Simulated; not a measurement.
## Ru(0001) / 3 × (3 Tc(0001), 3 Ru(0001)) / Ru(0001): do interface resistances add?

Wanted: transmission through repeats of Ru(0001) / 3 × (3 Tc(0001), 3 Ru(0001)) / Ru(0001).

Main program and level: unnamed code; plane-wave DFT, PBE, PAW files; ballistic transport by layer matching (Landauer), zero bias.

This is a report of a sequence of runs, with most program output left out.

### 1. The structure

The cell holds 24 atoms: 15 Ru and 9 Tc. Its edges and angles: a = 2.706 Å, b = 2.706 Å, c = 52.409 Å, α = 90.0°, β = 90.0°, γ = 120.0°. It derives from Ru and Tc. Regions: lead, 9 atoms (9 Ru); films, 15 atoms (9 Tc and 6 Ru). The structure is stacked along c, and the current runs across the ab planes.

### 2. With 3 films

The film is laid into the lead at the lead's in-plane lattice, and the cell closes on the lead's own image. The mesh across the current, 30×30, is finer than the density's, because channels open and close sharply across the zone. Energies from -1 to 1 eV in steps of 0.036 eV cover the slope of the Fermi function at 300 K, so the program can form a conductance.

Contents of input.yaml:

```yaml
crystal:
  lattice:
    - [2.7058, 0.0, 0.0]
    - [-1.3529, 2.3432915376, 0.0]
    - [0.0, 0.0, 52.4087090449]
  atoms:
    - { symbol: Ru, position: [0.3333333333, 0.6666666667, 0.0204255174] }
    - { symbol: Ru, position: [0.6666666667, 0.3333333333, 0.0612765523] }
    - { symbol: Ru, position: [0.3333333333, 0.6666666667, 0.1021275871] }
    - { symbol: Ru, position: [0.6666666667, 0.3333333333, 0.142978622] }
    - { symbol: Tc, position: [0.3333333333, 0.6666666667, 0.1849171659] }
    - { symbol: Tc, position: [0.6666666667, 0.3333333333, 0.227943219] }
    - { symbol: Tc, position: [0.3333333333, 0.6666666667, 0.270969272] }
    - { symbol: Ru, position: [0.6666666667, 0.3333333333, 0.3129078159] }
    - { symbol: Ru, position: [0.3333333333, 0.6666666667, 0.3537588508] }
    - { symbol: Ru, position: [0.6666666667, 0.3333333333, 0.3946098856] }
    - { symbol: Tc, position: [0.3333333333, 0.6666666667, 0.4365484296] }
    - { symbol: Tc, position: [0.6666666667, 0.3333333333, 0.4795744826] }
    - { symbol: Tc, position: [0.3333333333, 0.6666666667, 0.5226005356] }
    - { symbol: Ru, position: [0.6666666667, 0.3333333333, 0.5645390795] }
    - { symbol: Ru, position: [0.3333333333, 0.6666666667, 0.6053901144] }
    - { symbol: Ru, position: [0.6666666667, 0.3333333333, 0.6462411492] }
    - { symbol: Tc, position: [0.3333333333, 0.6666666667, 0.6881796932] }
    - { symbol: Tc, position: [0.6666666667, 0.3333333333, 0.7312057462] }
    - { symbol: Tc, position: [0.3333333333, 0.6666666667, 0.7742317992] }
    - { symbol: Ru, position: [0.6666666667, 0.3333333333, 0.8161703431] }
    - { symbol: Ru, position: [0.3333333333, 0.6666666667, 0.857021378] }
    - { symbol: Ru, position: [0.6666666667, 0.3333333333, 0.8978724129] }
    - { symbol: Ru, position: [0.3333333333, 0.6666666667, 0.9387234477] }
    - { symbol: Ru, position: [0.6666666667, 0.3333333333, 0.9795744826] }
kpoints:
  mp_grid: { grid: [16, 16, 1] }
hamiltonian:
  xc: pbe
scf:
  occupations: { method: fermi_dirac, width: 0.1 }
output:
  transmission: { leads: [[0, 2]], kmesh: [30, 30], e_range: [-1.0, 1.0], de: 0.036 }
  write_potential: true
  write_density: true
  volumetric_format: npy
  elf: true
```

Command:

```console
$ dft run input.yaml --threads 4 --pin off --max-ram 8192MiB --backend cpu --events-out ev --progress --plain --runs-dir out
```

Elapsed: 9.5 min, on 4 threads of Arm Neoverse V2, shared host; peak memory 3.3 GiB; 29 min of CPU time.

This step gave:

```
free energy                                                                : -136763.2706 eV
energy at zero smearing                                                    : -136762.9114 eV
Fermi energy                                                               : 23.10 eV
cell area                                                                  : 6.340 Å²
step of the lead's potential                                               : 18.7 meV
ballistic conductance of the lead                                          : 1.69e15 S/m²
estimated errors of the lead's conductance                                 : 0, 3.7, 0.1 % (band edges, k-mesh, distance from neutral)
lead conductance per cell                                                  : 1.384 G₀
conductance of the junction                                                : 1.11e15 S/m²
junction conductance per cell                                              : 0.9087 G₀
estimated errors of the junction's conductance                             : 0.3, 1.5, 5.3, 27.9, 0.2 % (energy step, band edges, k-mesh, leads' steps, distance from neutral)
area resistance that the stack adds (contact term taken off, spin by spin) : 0.3094 fΩ m²
```

Per spin. Transmission, zone mean against energy, zero at the Fermi level:

energy (eV), transmission, zone mean and a bar from the least value:
```
   -1.000      0.544 #
   -0.964      0.625 #######
   -0.892      0.645 ########
   -0.856      0.697 ############
   -0.820      0.765 #################
   -0.784      0.710 #############
   -0.748      0.761 #################
   -0.676      0.711 #############
   -0.640      0.726 ##############
   -0.568      0.776 ##################
   -0.532      0.797 ###################
   -0.460      0.862 ########################
   -0.424      0.853 #######################
   -0.388      0.878 #########################
   -0.352      0.864 ########################
   -0.316      0.865 ########################
   -0.244      0.839 ######################
   -0.208      0.840 ######################
   -0.136      0.837 ######################
   -0.100      0.824 #####################
   -0.028      0.895 ###########################
    0.008      0.942 ##############################
    0.080      0.904 ###########################
    0.116      0.858 ########################
    0.188      0.830 ######################
    0.224      0.819 #####################
    0.296      0.751 ################
    0.332      0.764 #################
    0.404      0.749 ################
    0.440      0.777 ##################
    0.512      0.737 ###############
    0.548      0.659 #########
    0.620      0.574 ###
    0.656      0.535 
    0.728      0.653 #########
    0.764      0.709 #############
    0.836      0.739 ###############
    0.872      0.692 ############
    0.944      0.775 ##################
    0.980      0.807 ####################
```

Per spin. The open channels, zone mean, lead by energy, zero at the Fermi level:

```
energy (eV)  open channels, zone mean, lead
     -1.000                            1.46
     -0.892                            1.51
     -0.820                            1.44
     -0.712                            1.45
     -0.640                            1.51
     -0.532                            1.54
     -0.424                            1.51
     -0.352                            1.46
     -0.244                            1.47
     -0.136                            1.38
     -0.064                            1.38
      0.008                            1.38
      0.044                            1.43
      0.116                            1.39
      0.224                            1.27
      0.332                            1.32
      0.404                            1.34
      0.512                            1.52
      0.620                            1.42
      0.692                            1.47
      0.800                            1.70
      0.872                            1.76
      0.980                            1.80
```

Transmission over k1 and k2. At 0.0080 eV from the Fermi level.

Ten even steps from '_' (0.00) to '@' (2.80), each cell a mean:
```
%%@@@@**..----______::--..++%%@@@@##----..----------..----**
==##@@@@==----________..----##@@%%**------------------------
....==**------____________----==**--......----------------..
------------::______________::::----------------------------
--........::____..__________..__..::........----------------
--____________::==++++++++++**----____________::------------
--..________..__**==**********==**::..__________----::----::
..--::______..__++******++==++******==__________----__----::
--..----____..__++##**==::::::--==++**++....____----..--====
%%##++==--::__..******==..==**++----++****--..__----==##%%%%
@@@@@@%%----__..==--**++::==####**----****----__..--==@@@@@@
%%@@%%##++----__::==****==::==****++..==******::__::--++**%%
==++++==..----______::****++--------::==**##++______..------
..------__----________..++****++==--==++****++__..______--::
--..----..----____________--**++**********++**__..________::
--------------..____________==--**********++==..____________
----------------::________..__..--__....__..::..__..________
------------------------------....__..____..____..----------
....----------------......--++----::____________------++--..
------::----------::----::**%%@@**----__________----++@@%%**
%%++----::----------::----##@@@@%%==::--..______----..##@@@@
@@@@**--__----------::..--##@@@@@@##::..--::::::----__--##@@
```
Columns: k1 (b1) from -0.5 to 0.467; rows upwards: k2 (b2) from -0.5 to 0.467.

Open channels over k1 and k2. At 0.0080 eV from the Fermi level.

Ten even steps from '_' (0.00) to '@' (3.00), each cell a mean:
```
@@@@@@@@------______::----%%@@@@@@@@----------------------%%
**@@@@@@**----________..----@@@@@@@@------------------------
--====@@==----____________--====@@==------------------------
----------==**--------------++====--------------------------
--........====++++++++++++++++**==--........----------------
--________----********************--::________::------------
--..______----**********************==--..______------------
----::____----************************++--::____------------
====----__----**************##************----__------======
@@@@****--==--************%%@@%%%%**********==--==--**@@@@@@
@@@@@@@@--==++************##@@@@@@************++**--++@@@@@@
@@@@@@@@%%--++--++**********@@@@@@@@************--++--%%%%@@
********------..--==************%%**************----..----**
--------------____----**************************----____----
--------------______::--++**********************----______::
--------------..______..--==********************----________
----------------::________--==******************----________
----------------------------++++==--------------**++--------
----------------------------##--==--............==----##----
==------------------------@@@@@@@@----__________----%%@@@@@@
@@**----------------------@@@@@@@@**----..______------@@@@@@
@@@@%%--------------------@@@@@@@@@@------::::::------++@@@@
```
Columns: k1 (b1) from -0.5 to 0.467; rows upwards: k2 (b2) from -0.5 to 0.467.

ELF in the ca plane at fractional y = 0.333, with atoms of Ru and Tc within 0.2 Å of it. It is the smooth field of the valence electrons, not physical close to the nuclei.

Values, 5 rows by 16 columns, each cell a mean:
```
0.26 0.27 0.51 0.43 0.27 0.27 0.43 0.52 0.29 0.27 0.33 0.65 0.35 0.28 0.29 0.49
0.30 0.29 0.50 0.48 0.30 0.30 0.47 0.50 0.33 0.34 0.40 0.55 0.43 0.35 0.33 0.49
0.27 0.28 0.50 0.43 0.27 0.27 0.42 0.51 0.29 0.28 0.33 0.64 0.35 0.29 0.29 0.48
0.36 0.28 0.28 0.28 0.31 0.32 0.27 0.29 0.27 0.40 0.27 0.30 0.28 0.38 0.28 0.29
0.35 0.27 0.28 0.27 0.30 0.31 0.27 0.28 0.27 0.39 0.27 0.29 0.28 0.37 0.28 0.28
```
Columns run along c (16.0 Å, from fractional 0.01 to 0.32 of the cell), rows up along a (2.7 Å). Atoms in or near the plane, at fractional coordinates: Ru at (0.06, 0.67), Ru at (0.14, 0.67), Tc at (0.23, 0.67), Ru at (0.31, 0.67).

Electrostatic potential energy in the ca plane at fractional y = 0.333, with atoms of Ru and Tc within 0.2 Å of it. With pseudopotentials it is smooth inside the atoms' cores, unlike the true potential.

Values in eV, 5 rows by 16 columns, each cell a mean:
```
 19  20 -26 -10  20  20  -9 -27  20  19  14 -45  10  19  20 -21
 23  20 -56 -34  23  23 -32 -58  20  23   5 -82  -2  23  22 -50
 18  20 -24  -9  19  19  -8 -25  20  18  14 -43  11  18  20 -19
  3  15  17  19   9   9  19  17  17   3  21  15  21   5  15  18
  4  15  17  19  10   9  20  17  17   4  21  15  21   5  15  18
```
Columns run along c (16.0 Å, from fractional 0.01 to 0.32 of the cell; values clipped at the 3rd and 97th percentile), rows up along a (2.7 Å). Atoms in or near the plane, at fractional coordinates: Ru at (0.06, 0.67), Ru at (0.14, 0.67), Tc at (0.23, 0.67), Ru at (0.31, 0.67).

Valence density in the ca plane at fractional y = 0.333, with atoms of Ru and Tc within 0.2 Å of it. It is the smooth field of the valence electrons, not physical close to the nuclei.

Ten even steps from '0' (0.29 × 1e0 e/Å³) to '9' (9.81 × 1e0 e/Å³), each cell a mean:
```
00000013310000000024200000000013200000000013
00000048730000000158620000000146620000000048
00000059940000000179830000000156730000000159
00000037730000000157620000000046520000000037
00000012200000000012100000000012100000000012
01100000000001100000000001000000000001100000
01100000000001100000000001100000000001100000
00000000000001000000000001000000000000000000
```
Columns run along c (16.0 Å, from fractional 0.01 to 0.32 of the cell), rows up along a (2.7 Å). Atoms in or near the plane, at fractional coordinates: Ru at (0.06, 0.67), Ru at (0.14, 0.67), Tc at (0.23, 0.67), Ru at (0.31, 0.67).

The lead's potential steps by 19 meV from period to period, small in itself. The program estimates the junction's conductance to 5.3 % from the k-mesh, 0.2 % from the leads' distance from neutral and 28 % from their steps; more lead layers would test the latter.

By hand: 1/G − 1/G_lead = 1/1.110 − 1/1.691 = 0.309 fΩ m² with G in 10¹⁵ S/m².

### 3. With 4 films, bilayers 4

The stack now holds 4 films; the k-mesh follows the cell, and the energies span -0.27 to 0.27 eV.

System of this step: Ru(0001) / 4 × (3 Tc(0001), 3 Ru(0001)) / Ru(0001). The cell holds 30 atoms: 18 Ru and 12 Tc. Cell: a = 2.706 Å, b = 2.706 Å, c = 65.596 Å, α = 90.0°, β = 90.0°, γ = 120.0°. It derives from Ru and Tc. Regions: lead, 9 atoms (9 Ru); films, 21 atoms (12 Tc and 9 Ru). The structure is stacked along c, and the current runs across the ab planes.

Contents of input.yaml:

```yaml
crystal:
  lattice:
    - [2.7058, 0.0, 0.0]
    - [-1.3529, 2.3432915376, 0.0]
    - [0.0, 0.0, 65.5963787265]
  atoms:
    - { symbol: Ru, position: [0.3333333333, 0.6666666667, 0.0163191173] }
    - { symbol: Ru, position: [0.6666666667, 0.3333333333, 0.048957352] }
    - { symbol: Ru, position: [0.3333333333, 0.6666666667, 0.0815955866] }
    - { symbol: Ru, position: [0.6666666667, 0.3333333333, 0.1142338212] }
    - { symbol: Tc, position: [0.3333333333, 0.6666666667, 0.1477409292] }
    - { symbol: Tc, position: [0.6666666667, 0.3333333333, 0.1821169106] }
    - { symbol: Tc, position: [0.3333333333, 0.6666666667, 0.216492892] }
    - { symbol: Ru, position: [0.6666666667, 0.3333333333, 0.25] }
[... 18 atom lines left out ...]
    - { symbol: Ru, position: [0.3333333333, 0.6666666667, 0.8857661788] }
    - { symbol: Ru, position: [0.6666666667, 0.3333333333, 0.9184044134] }
    - { symbol: Ru, position: [0.3333333333, 0.6666666667, 0.951042648] }
    - { symbol: Ru, position: [0.6666666667, 0.3333333333, 0.9836808827] }
kpoints:
  mp_grid: { grid: [16, 16, 1] }
hamiltonian:
  xc: pbe
scf:
  occupations: { method: fermi_dirac, width: 0.1 }
output:
  transmission:
    leads: [[0, 2]]
    kmesh: [30, 30]
    e_range: [-0.27, 0.27]
    de: 0.036
  write_potential: true
  write_density: true
  volumetric_format: npy
```

Run time: 9.4 min. Hardware: 4 threads; peak memory 5 GiB; 30 min of CPU time.

Numbers from this step:

```
free energy                                                                : -170593.6325 eV
energy at zero smearing                                                    : -170593.1876 eV
Fermi energy                                                               : 23.07 eV
step of the lead's potential                                               : 19.1 meV
estimated errors of the lead's conductance                                 : 0, 3.7, 0 % (band edges, k-mesh, distance from neutral)
lead conductance per cell                                                  : 1.385 G₀
conductance of the junction                                                : 1.07e15 S/m²
junction conductance per cell                                              : 0.8759 G₀
estimated errors of the junction's conductance                             : 0.1, 1.2, 5.4, 128.6, 0 % (energy step, band edges, k-mesh, leads' steps, distance from neutral)
area resistance that the stack adds (contact term taken off, spin by spin) : 0.3434 fΩ m²
```

Per spin. Table of transmission, zone mean by energy, zero at the Fermi level:

```csv
energy (eV),"transmission, zone mean"
-0.270,0.854
-0.234,0.799
-0.198,0.807
-0.162,0.803
-0.126,0.794
-0.090,0.784
-0.054,0.871
-0.018,0.895
0.018,0.872
0.054,0.872
0.090,0.895
0.126,0.838
0.162,0.803
0.198,0.791
0.234,0.774
0.270,0.744
```

The conductance of the junction is 1.1e15 S/m², 3.6 % under the 1.1e15 S/m² of the last finished run, within the error estimates, leads' steps apart, of 5.3 and 5.4 %. The estimate from the leads' steps, 129 %, is larger still.

(Continued in part 2 of 2.)

[Logs are printed without paths, hosts, clocks, repeated set-up lines and the standing remarks that a program may print on its own settings, such as how far it seeks lower states.]

[Hosts, paths, dates, database ids (printed as entryN), source tags and the programs' standing remarks are cut or masked in the printed files.]
